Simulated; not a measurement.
# Cu(111) / 1 layer Ni(111) / Cu(111): resistance against film thickness

Aim: what a thin film of another metal adds to the resistance, first Cu(111) / 1 layer Ni(111) / Cu(111).

Program: an electronic-structure code. Level of theory: plane-wave DFT, PBE, PAW files, collinear spin; ballistic transport by layer matching (Landauer), zero bias; PAW set soft_1. Results are calculated unless marked as measured.

## Step 1: Set-up

The cell holds 9 atoms: 8 Cu and 1 Ni. Its edges and angles: a = 2.556 Å, b = 2.556 Å, c = 18.630 Å, α = 90.0°, β = 90.0°, γ = 120.0°. It derives from Cu and Ni. Regions: lead, 8 atoms (8 Cu); films, 1 atom (1 Ni). The structure is stacked along c, and the current runs across the ab planes.

## Step 2: With 1 layer

The film is laid into the lead at the lead's in-plane lattice, and the cell closes on the lead's own image. The mesh across the current, 32×32, is finer than the density's, because channels open and close sharply across the zone. Energies from -1 to 1 eV in steps of 0.036 eV cover the slope of the Fermi function at 300 K, so the program can form a conductance.

input.yaml

```yaml
crystal:
  lattice:
    - [2.5561627297, 0.0, 0.0]
    - [-1.2780813649, 2.2137018601, 0.0]
    - [0.0, 0.0, 18.6302667938]
  atoms:
    - { symbol: Cu, position: [0.0, 0.0, 0.0560136404] }
    - { symbol: Cu, position: [0.3333333333, 0.6666666667, 0.1680409212] }
    - { symbol: Cu, position: [0.6666666667, 0.3333333333, 0.2800682019] }
    - { symbol: Cu, position: [0.0, 0.0, 0.3920954827] }
    - { symbol: Ni, position: [0.3333333333, 0.6666666667, 0.5], spin: 1.0 }
    - { symbol: Cu, position: [0.6666666667, 0.3333333333, 0.6079045173] }
    - { symbol: Cu, position: [0.0, 0.0, 0.7199317981] }
    - { symbol: Cu, position: [0.3333333333, 0.6666666667, 0.8319590788] }
    - { symbol: Cu, position: [0.6666666667, 0.3333333333, 0.9439863596] }
magnetization:
  spin_polarized: true
kpoints:
  mp_grid: { grid: [17, 17, 2] }
hamiltonian:
  xc: pbe
  pseudopotentials: { kind: paw, paw: { folder: soft_1 } }
scf:
  occupations: { method: fermi_dirac, width: 0.1 }
output:
  transmission: { leads: [[0, 1]], kmesh: [32, 32], e_range: [-1.0, 1.0], de: 0.036 }
  write_potential: true
  write_density: true
  volumetric_format: npy
  elf: true
```

Command:

```bash
$ dft run input.yaml --threads 4 --pin off --max-ram 15360MiB --backend cpu --events-out ev --progress --plain --runs-dir out
```

Numbers of over 12 decimals in the logs are rounded to 6 here.

Log:

```text
Engine: dft, x86_64-unknown-linux-gnu
Pseudopotentials: kind: paw
Pseudopotential: Cu, paw, valence charge 19, recommended cutoff 420 eV (normal), soft_1/Cu.paw
Pseudopotential: Ni, paw, valence charge 18, recommended cutoff 420 eV (normal), soft_1/Ni.paw
Functional definition: PBE
  parameter kappa = 0.804
  parameter beta = 0.066725
  exchange = pbe_x(kappa = kappa, mu = beta*pi^2/3)
  correlation = pbe_c(beta = beta)
Crystal: 9 atoms, lattice volume = 105.421 Å³
Basis set: ecut = 420 eV, 2085 PW (Γ)
Bands: 103, of which v1, the nominal top of the filled ones, is band 85 counted from 1 (84 counted from 0)
Symmetry: 12 space group operations
Space group: P-3m1 (ITA 164), of the structure as read, at distance tolerance 4.7e-5 Å
Magnetic group: BNS 164.85 (UNI 1315), of the structure as read, at distance tolerance 4.7e-5 Å
k-points: 66 of 578
Non-local potential: Cu, projectors of the file, l = 0: 3, l = 1: 2, l = 2: 3, l = 3: 1
Non-local potential: Ni, projectors of the file, l = 0: 3, l = 1: 2, l = 2: 3, l = 3: 1
PAW form: soft (Blöchl's): semilocal exchange-correlation on the pseudo side does not see the compensation charge
PAW one-centre angular grid: Cu, 590 points (default); XC on 64 Gauss nodes
PAW one-centre angular grid: Ni, 590 points (default); XC on 64 Gauss nodes
Initial density: superposition of atomic densities (chi_scale 0.1, normalization cell)
Starting moments: Σ|m| = 1 μB on 1 of 9 sites
Initial wavefunctions: pseudopotential atomic-orbital guess
Functional: x = pbe(κ = 0.804, μ = 0.219515), c = pbe(β = 0.066725)
SCF iter   1: F=—  HF=-58847.747185 eV  |F-HF|=—  |Δ(HF+E_count)|=         —  Δρ=1.59e-1 (↑1.45e-1 ↓1.59e-1)  dr2=8.79e1  dr2_m=1.65e0  M=0.083 μB ∫|m|=0.121 μB  β_m=0.30  ethr=3.10e-3  ⟨swp⟩=4.7  Hψ=41800  notcnv=0  defer=242
Mixer restart at iter 1: flushing history
preconditioner: auto → Kerker (q_TF=auto, 2.954 Å⁻¹)  [metal: Δε(μ)=0.002 eV  Ē_g=9.528 eV  σ=0.100 eV  W_gap=0.01  n_scr=46 (ndim 8)  ℏωp=35.8 eV  f_vac=0.000  D(μ)=5.22/eV (n_scr^D=46)]
spin=Collinear: Kerker preconditioning applied to the charge; magnetization (m = ρ↑ − ρ↓) channel mixes plain (no charge-response kernel on spin).
SCF iter   2: F=—  HF=-58842.961250 eV  |F-HF|=—  |Δ(HF+E_count)|=    4.79e0  Δρ=3.77e-2 (↑3.77e-2 ↓3.59e-2)  dr2=1.10e1  dr2_m=6.70e-1  M=0.132 μB ∫|m|=0.175 μB  β_m=0.34  ethr=3.10e-3  ⟨swp⟩=2.1  Hψ=28263  notcnv=0  defer=1048
SCF iter   3: F=—  HF=-58841.929192 eV  |F-HF|=—  |Δ(HF+E_count)|=    1.03e0  Δρ=4.55e-2 (↑3.13e-2 ↓4.55e-2)  dr2=1.60e1  dr2_m=3.87e-1  M=0.062 μB ∫|m|=0.093 μB  β_m=0.41  ethr=3.10e-3  ⟨swp⟩=3.0  Hψ=22564  notcnv=0  defer=1116
SCF iter   4: F=—  HF=-58841.191965 eV  |F-HF|=—  |Δ(HF+E_count)|=   7.37e-1  Δρ=1.19e-2 (↑1.19e-2 ↓1.05e-2)  dr2=4.84e0  dr2_m=2.29e-2  M=0.021 μB ∫|m|=0.041 μB  β_m=0.41  ethr=3.10e-3  ⟨swp⟩=2.0  Hψ=16868  notcnv=0  defer=1112
SCF iter   5: F=—  HF=-58841.230275 eV  |F-HF|=—  |Δ(HF+E_count)|=   3.83e-2  Δρ=1.29e-2 (↑7.18e-3 ↓1.29e-2)  dr2=3.40e0  dr2_m=1.38e-2  M=0.019 μB ∫|m|=0.035 μB  β_m=0.40  ethr=2.85e-3  ⟨swp⟩=2.0  Hψ=16761  notcnv=0  defer=1110
SCF iter   6: F=—  HF=-58841.190638 eV  |F-HF|=—  |Δ(HF+E_count)|=   3.96e-2  Δρ=9.02e-3 (↑9.02e-3 ↓5.94e-3)  dr2=1.84e-1  dr2_m=2.93e-3  M=0.034 μB ∫|m|=0.043 μB  β_m=0.70  ethr=2.00e-3  ⟨swp⟩=2.0  Hψ=15086  notcnv=0  defer=1110
SCF iter   7: F=—  HF=-58841.246225 eV  |F-HF|=—  |Δ(HF+E_count)|=   5.56e-2  Δρ=7.99e-3 (↑7.99e-3 ↓7.79e-3)  dr2=2.50e-1  dr2_m=4.81e-5  M=0.024 μB ∫|m|=0.031 μB  β_m=0.70  ethr=1.09e-4  ⟨swp⟩=2.0  Hψ=22929  notcnv=0  defer=1122
SCF iter   8: F=—  HF=-58841.230967 eV  |F-HF|=—  |Δ(HF+E_count)|=   1.53e-2  Δρ=3.30e-3 (↑3.30e-3 ↓3.29e-3)  dr2=8.73e-2  dr2_m=2.08e-5  M=0.014 μB ∫|m|=0.019 μB  β_m=0.55  ethr=1.09e-4  ⟨swp⟩=2.0  Hψ=20827  notcnv=0  defer=1122
SCF iter   9: F=—  HF=-58841.226925 eV  |F-HF|=—  |Δ(HF+E_count)|=   4.04e-3  Δρ=1.86e-3 (↑1.78e-3 ↓1.86e-3)  dr2=4.14e-2  dr2_m=1.25e-5  M=0.011 μB ∫|m|=0.016 μB  β_m=0.45  ethr=5.13e-5  ⟨swp⟩=1.0  Hψ=15484  notcnv=0  defer=1122
[...]
SCF iter  18: F=—  HF=-58841.225381 eV  |F-HF|=—  |Δ(HF+E_count)|=   8.85e-6  Δρ=7.26e-5 (↑4.59e-5 ↓7.26e-5)  dr2=9.58e-6  dr2_m=7.41e-7  M=0.001 μB ∫|m|=0.002 μB  β_m=0.60  ethr=8.51e-9  ⟨swp⟩=2.0  Hψ=24910  notcnv=0  defer=1122
SCF iter  19: F=—  HF=-58841.225381 eV  |F-HF|=—  |Δ(HF+E_count)|=   1.13e-7  Δρ=4.83e-5 (↑3.61e-5 ↓4.83e-5)  dr2=6.88e-6  dr2_m=8.41e-8  M=0.001 μB ∫|m|=0.001 μB  β_m=0.52  ethr=5.63e-9  ⟨swp⟩=2.0  Hψ=19581  notcnv=0  defer=1122
SCF iter  20: F=—  HF=-58841.225381 eV  |F-HF|=—  |Δ(HF+E_count)|=   2.30e-7  Δρ=2.19e-5 (↑1.57e-5 ↓2.19e-5)  dr2=1.44e-6  dr2_m=2.52e-7  M=0.001 μB ∫|m|=0.001 μB  β_m=0.76  ethr=4.05e-9  ⟨swp⟩=2.2  Hψ=16916  notcnv=0  defer=1122
SCF iter  21: F=—  HF=-58841.225381 eV  |F-HF|=—  |Δ(HF+E_count)|=   2.55e-8  Δρ=1.76e-5 (↑1.12e-5 ↓1.76e-5)  dr2=6.93e-7  dr2_m=9.81e-8  M=0.001 μB ∫|m|=0.001 μB  β_m=0.88  ethr=8.50e-10  ⟨swp⟩=1.0  Hψ=13597  notcnv=0  defer=1122
SCF iter  22: F=—  HF=-58841.225381 eV  |F-HF|=—  |Δ(HF+E_count)|=   1.06e-7  Δρ=3.06e-5 (↑3.06e-5 ↓2.77e-5)  dr2=6.79e-6  dr2_m=4.44e-9  M=0.000 μB ∫|m|=0.000 μB  β_m=0.62  ethr=4.08e-10  ⟨swp⟩=2.1  Hψ=23418  notcnv=0  defer=1122  recentre
SCF iter  23: F=—  HF=-58841.225380 eV  |F-HF|=—  |Δ(HF+E_count)|=   2.46e-7  Δρ=1.21e-5 (↑1.21e-5 ↓6.51e-6)  dr2=8.19e-7  dr2_m=8.61e-9  M=0.000 μB ∫|m|=0.000 μB  β_m=0.52  ethr=4.08e-10  ⟨swp⟩=2.0  Hψ=19687  notcnv=0  defer=1122
SCF iter  24: F=—  HF=-58841.225380 eV  |F-HF|=—  |Δ(HF+E_count)|=   1.94e-8  Δρ=9.22e-6 (↑9.22e-6 ↓6.05e-6)  dr2=6.80e-7  dr2_m=4.42e-9  M=0.000 μB ∫|m|=0.000 μB  β_m=0.46  ethr=4.08e-10  ⟨swp⟩=1.0  Hψ=13596  notcnv=0  defer=1122
SCF iter  25: F=—  HF=-58841.225380 eV  |F-HF|=—  |Δ(HF+E_count)|=   1.15e-8  Δρ=7.17e-6 (↑7.17e-6 ↓5.50e-6)  dr2=4.15e-7  dr2_m=7.50e-10  M=0.000 μB ∫|m|=0.000 μB  β_m=0.46  ethr=4.00e-10  ⟨swp⟩=1.0  Hψ=13596  notcnv=0  defer=1122
SCF iter  26: F=—  HF=-58841.225380 eV  |F-HF|=—  |Δ(HF+E_count)|=   1.95e-8  Δρ=2.02e-6 (↑2.02e-6 ↓1.99e-6)  dr2=7.48e-8  dr2_m=5.34e-13  M=0.000 μB ∫|m|=0.000 μB  β_m=0.41  ethr=2.44e-10  ⟨swp⟩=1.5  Hψ=13839  notcnv=0  defer=1122
SCF iter  27: F=-58841.225380 eV  HF=-58841.225380 eV  |F-HF|=4.71e-8  |Δ(HF+E_count)|=   1.57e-9  Δρ=1.60e-6 (↑1.51e-6 ↓1.60e-6)  dr2=4.71e-8  dr2_m=2.78e-12  M=-0.000 μB ∫|m|=0.000 μB  ethr=4.40e-11  ⟨swp⟩=7.4  Hψ=48680  notcnv=0
SCF 1 converged in 27 iterations: F = -58841.225380 eV  dr2 = 4.71e-8
  greatest PAW one-centre occupation: 1.000 electrons in one spin orbital (limit 2), on the Ni atom at site 4 (counted from 0), in its partial waves of l = 1
WARN: the starting moments were not kept: the SCF closed with an absolute magnetisation of 1.5e-5 μB, where they sum to 1 μB in size (1 site). That is at most 0.1 of that sum. Measured as dr2_m measures the in/out step, that magnetisation stands 5.7e-10 eV from none, at or under the dr2_threshold of 1.0e-7 eV: it is no larger than a step whose dr2_m would equal this threshold. The system may hold no moment; this SCF  [...]
transmission: 595 of 5916 steps passed
transmission: 1187 of 5916 steps passed
[...]
transmission: 5916 of 5916 steps passed
SCF converged after 27 iterations
Magnetization: -0.0000 μB (85.0000 up, 85.0000 down)
Absolute magnetization: 0.0000 μB (∫|ρ↑−ρ↓|, with the PAW one-centre terms)
Spin contamination: 0.0000 ħ² per cell (⟨S²⟩ above its minimum at these occupations)
Per-site moments (μB) at R_I (Å): [(1.872250384918712e-9, 1.054417), (2.375535429347062e-8, 1.054417), (6.640915317947979e-8, 1.054417), (1.4846605617587161e-7, 1.028710), (-1.3638436321529399e-5, 1.028710), (1.4846605624149867e-7, 1.028710), (6.64091528816224e-8, 1.054417), (2.3755354329208405e-8, 1.054417), (1.8722505572811897e-9, 1.054417)]
Free energy (F): -58841.225380 eV
Harris-Foulkes:  -58841.225380 eV  (|F-HF|=4.71e-8)
Internal energy: -58841.100596 eV  (E = F + TS)
E sigma→0 (E₀):  -58841.162988 eV
Entropy (-TS):   -0.124784 eV (-13.865 meV/atom)
Fermi energy:    16.484829 eV
--- Per-component energies (eV) ---
  E_band       = -3227.547303
  E_kinetic    = 2433.898006
  E_local      = -38786.908732  (includes V_loc(G=0)·N_el)
  E_nonlocal   = 6999.422254
  E_hartree    = 16755.888335
  E_xc         = -664.968651
  E_vxc        = -858.537983  (∫ρ·V_xc dr)
  E_paw        = -16175.095802  (= ΣΔE_a)
  E_vpaw       = -6527.206808  (= ΣTr[D̂ρ^β])
  E_aug_tail   = 0.008648  (compensation charges beyond the density's cutoff)
  E_ewald      = -29403.344655
  E_smearing   = -0.124784  (= −TS)
  E_closure    = -0.000000  (closes the sum)
  Σ components = -58841.225380   (vs F -58841.225380, Δ=0.00e0)
--- Band table (eV; the first three rows and the last of 132) ---
  k-point 0 ↑: bands = [... 81 lower, 14.6863, 14.8217, 14.8217, 15.0473, 15.1673, 15.1673, 15.2375, 16.0638, ... 14 higher]
  k-point 1 ↑: bands = [... 81 lower, 14.7449, 14.7449, 14.8013, 14.8013, 15.1674, 15.1674, 15.6347, 16.0638, ... 14 higher]
  k-point 2 ↑: bands = [... 81 lower, 14.7208, 14.8180, 14.8311, 15.0724, 15.2002, 15.4239, 15.6213, 16.0600, ... 14 higher]
  k-point 65 ↓: bands = [... 81 lower, 19.1952, 19.1989, 19.3045, 19.4607, 19.6172, 20.0782, 20.1117, 20.8182, ... 14 higher]
--- Transmission ---
  basis      : 55 plane waves across, 29 finite elements along
  points     : 102, standing for a mesh of 32 x 32
  filling    : by the input's occupations and mesh, since the crystals that have channels conduct as metals do. If one of these is a semiconductor, that mesh has misplaced its level
  energies   : 56 from -1.000000 to 0.980000 eV about the Fermi level, 0.036000 eV apart; the leads are filled to 0.000000 eV, and channels, transmission and decay are at 0.008000 eV
  crystal 0  : Cu1, at the sites [0, 1], period 2.0871 Å, over 16.70 Å; its Hamiltonian steps by up to 6.6 meV
    offset         : up to 0.0000 Å between an atom of the period and one for which it stands
    filled         : 18.2 meV over the level at which it is neutral
    channels       : 7.880859e-1 up, 7.880859e-1 down
    conductance    : 1.0811e15 S/m² at 300 K; may be off by some 0.0 % by where its bands' edges are placed, 2.9 % from the k-mesh, 0.1 % from the distance to neutral
    slowest decay  : 0.0481 /Å at (0.0938, 0.0000)
  junction   : crystal 0 to crystal 0, 0.70 to 17.24 Å
    transmission   : 6.081048e-1 up, 6.081159e-1 down
    conductance    : 8.3543e14 S/m² at 300 K (8.7053e14 on every other point, 8.3558e14 on every other energy)
    error estimate : 0.0 % from the energy spacing and 0.0 % from band edges of the leads and from resonances (wavevectors taken as independent; lower de), 3.6 % from the k-mesh, 1.7 % from the steps of its leads' Hamiltonians or their offsets (lay more layers), 0.6 % from the distance to neutral
    resistance     : 2.7200e-4 Ω µm² beyond half of each lead's own
```

Run time: 3.4 min. Hardware: 4 threads of Intel Xeon Platinum 8375C at 2.90GHz (Ice Lake), shared host; peak memory 1.3 GiB; 13 min of CPU time.

This step gave:

| Quantity | Value |
| --- | --- |
| free energy | -58841.2254 eV |
| energy at zero smearing | -58841.1630 eV |
| Fermi energy | 16.48 eV |
| cell area | 5.659 Å² |
| step of the lead's potential | 6.6 meV |
| ballistic conductance of the lead | 1.08e15 S/m² |
| estimated errors of the lead's conductance | 0, 2.9, 0.1 % (band edges, k-mesh, distance from neutral) |
| lead conductance per cell | 0.7895 G₀ |
| conductance of the junction | 8.35e14 S/m² |
| junction conductance per cell | 0.6101 G₀ |
| estimated errors of the junction's conductance | 0, 0, 3.6, 1.7, 0.6 % (energy step, band edges, k-mesh, leads' steps, distance from neutral) |
| area resistance that the stack adds (contact term taken off, spin by spin) | 0.272 fΩ m² |

Per spin. The transmission, zone mean, T up = T down by energy, zero at the Fermi level:

energy (eV), transmission, zone mean, T up = T down and a bar from the least value:
```
   -1.000      0.456 
   -0.928      0.494 #####
   -0.856      0.488 ####
   -0.784      0.471 ##
   -0.712      0.471 ##
   -0.676      0.470 ##
   -0.604      0.484 ###
   -0.532      0.513 #######
   -0.460      0.562 #############
   -0.424      0.635 #####################
   -0.388      0.622 ####################
   -0.316      0.618 ###################
   -0.244      0.605 ##################
   -0.172      0.585 ###############
   -0.100      0.614 ###################
   -0.028      0.599 #################
    0.008      0.608 ##################
    0.080      0.634 #####################
    0.152      0.630 #####################
    0.224      0.635 #####################
    0.296      0.648 #######################
    0.368      0.656 ########################
    0.440      0.661 ########################
    0.512      0.669 #########################
    0.584      0.676 ##########################
    0.656      0.682 ###########################
    0.692      0.685 ###########################
    0.764      0.691 ############################
    0.836      0.698 #############################
    0.908      0.704 ##############################
    0.980      0.708 ##############################
```

Per spin. Table of open channels, zone mean, lead up = lead down by energy, zero at the Fermi level:

| energy (eV) | open channels, zone mean, lead up = lead down |
| --- | --- |
| -1.000 | 0.647 |
| -0.928 | 0.671 |
| -0.856 | 0.677 |
| -0.784 | 0.688 |
| -0.712 | 0.724 |
| -0.676 | 0.724 |
| -0.604 | 0.735 |
| -0.532 | 0.735 |
| -0.460 | 0.741 |
| -0.388 | 0.753 |
| -0.316 | 0.782 |
| -0.244 | 0.794 |
| -0.172 | 0.782 |
| -0.100 | 0.782 |
| -0.028 | 0.788 |
| 0.008 | 0.788 |
| 0.080 | 0.800 |
| 0.152 | 0.835 |
| 0.224 | 0.835 |
| 0.296 | 0.823 |
| 0.368 | 0.823 |
| 0.440 | 0.823 |
| 0.512 | 0.817 |
| 0.584 | 0.829 |
| 0.656 | 0.817 |
| 0.692 | 0.829 |
| 0.764 | 0.847 |
| 0.836 | 0.847 |
| 0.908 | 0.847 |
| 0.980 | 0.841 |

Transmission over k1 and k2. At 0.0080 eV from the Fermi level, spin up.

Ten even steps from '_' (0.00) to '@' (1.00), each cell a mean:
```
++@@@@@@@@%%##**++++****##%%@@@@@@**==..____________________..::
++@@@@@@@@@@##==::::::--==##@@@@@@@@%%==________________________
++%%@@@@@@@@@@@@@@@@@@@@@@@@@@@@@@@@@@%%++..____________________
==####%%@@@@@@@@@@@@@@@@@@@@@@@@@@@@@@####++::__________________
--****--@@@@@@@@@@@@@@@@@@@@@@@@@@@@@@@@++++++--________________
--++++__@@@@@@@@@@@@@@@@%%%%@@@@@@@@@@@@@@++--++==..____________
==****__@@@@@@@@@@%%%%%%######%%%%%%@@@@@@@@%%::++++--__________
++##**::@@@@@@@@@@%%%%##**++==++**##%%@@@@@@@@@@==++##**::______
++%%%%**@@@@@@@@@@%%##**==______..==**##%%@@@@@@@@%%##%%%%==....
++@@@@@@@@@@@@@@@@%%%%**--__________..++##%%@@@@@@@@@@@@@@@@##--
%%@@@@@@@@@@@@@@@@@@%%##==____________..++##%%@@@@@@@@@@@@@@@@##
++==%%@@@@@@@@@@@@@@@@%%##==____________--**%%%%@@@@@@@@@@@@@@@@
++::--##@@@@%%@@@@@@@@@@%%##++::________--**##%%@@@@@@@@@@%%%%@@
++______==####==##@@@@@@@@%%%%##++==--==++##%%%%@@@@@@@@@@--####
==________::++**--==@@@@@@@@@@%%%%##########%%%%@@@@@@@@@@__****
--____________--++++::%%@@@@@@@@@@%%%%%%%%%%%%@@@@@@@@@@@@__++++
--______________..==**--**@@@@@@@@@@@@@@@@@@@@@@@@@@@@@@@@::****
==__________________==****##@@@@@@@@@@@@@@@@@@@@@@@@@@@@@@**##**
++____________________::**%%@@@@@@@@@@@@@@@@@@@@@@@@@@@@@@@@@@%%
++______________________..**@@@@@@@@@@##++--::::--++##@@@@@@@@@@
++::______________________..++##@@@@@@%%##****++++**##%%@@@@@@@@
%%======----::::::::::----==++==@@**##****++========++++****##**
```
Columns: k1 (b1) from -0.5 to 0.469; rows upwards: k2 (b2) from -0.5 to 0.469.

Open channels over k1 and k2. At 0.0080 eV from the Fermi level, spin up.

Values, 12 rows by 16 columns, each cell a mean:
```
1.00 1.00 1.00 1.00 1.00 1.00 1.00 1.00 1.00 1.00 0.31 0.00 0.00 0.00 0.19 0.69
1.00 1.00 1.00 1.00 1.00 1.00 1.00 1.00 1.00 1.00 0.75 0.06 0.00 0.00 0.00 0.06
1.00 1.00 1.00 1.00 1.00 1.00 1.00 1.00 1.00 1.00 1.00 0.88 0.19 0.00 0.00 0.00
1.00 1.00 1.00 1.00 1.00 1.00 1.00 1.00 1.00 1.00 1.00 1.00 1.00 0.44 0.00 0.00
1.00 1.00 1.00 1.00 1.00 1.00 0.75 0.50 0.69 1.00 1.00 1.00 1.00 1.00 0.88 0.69
1.00 1.00 1.00 1.00 1.00 1.00 0.50 0.00 0.00 0.44 1.00 1.00 1.00 1.00 1.00 1.00
1.00 1.00 1.00 1.00 1.00 1.00 1.00 0.44 0.00 0.00 1.00 1.00 1.00 1.00 1.00 1.00
0.75 0.31 0.69 1.00 1.00 1.00 1.00 1.00 0.88 0.88 1.00 1.00 1.00 1.00 1.00 1.00
0.50 0.00 0.00 0.44 1.00 1.00 1.00 1.00 1.00 1.00 1.00 1.00 1.00 1.00 1.00 1.00
0.50 0.00 0.00 0.00 0.19 0.88 1.00 1.00 1.00 1.00 1.00 1.00 1.00 1.00 1.00 1.00
0.75 0.00 0.00 0.00 0.00 0.06 0.94 1.00 1.00 1.00 1.00 1.00 1.00 1.00 1.00 1.00
1.00 0.75 0.38 0.38 0.38 0.38 0.88 1.00 1.00 1.00 1.00 1.00 1.00 1.00 1.00 1.00
```
Columns: k1 (b1) from -0.5 to 0.469; rows upwards: k2 (b2) from -0.5 to 0.469.

(Part 1 of 4 ends here.)

[Logs are printed without paths, hosts, clocks, repeated set-up lines and the standing remarks that a program may print on its own settings, such as how far it seeks lower states.]

[Hosts, paths, dates, database ids (printed as entryN), source tags and the programs' standing remarks are cut or masked in the printed files.]
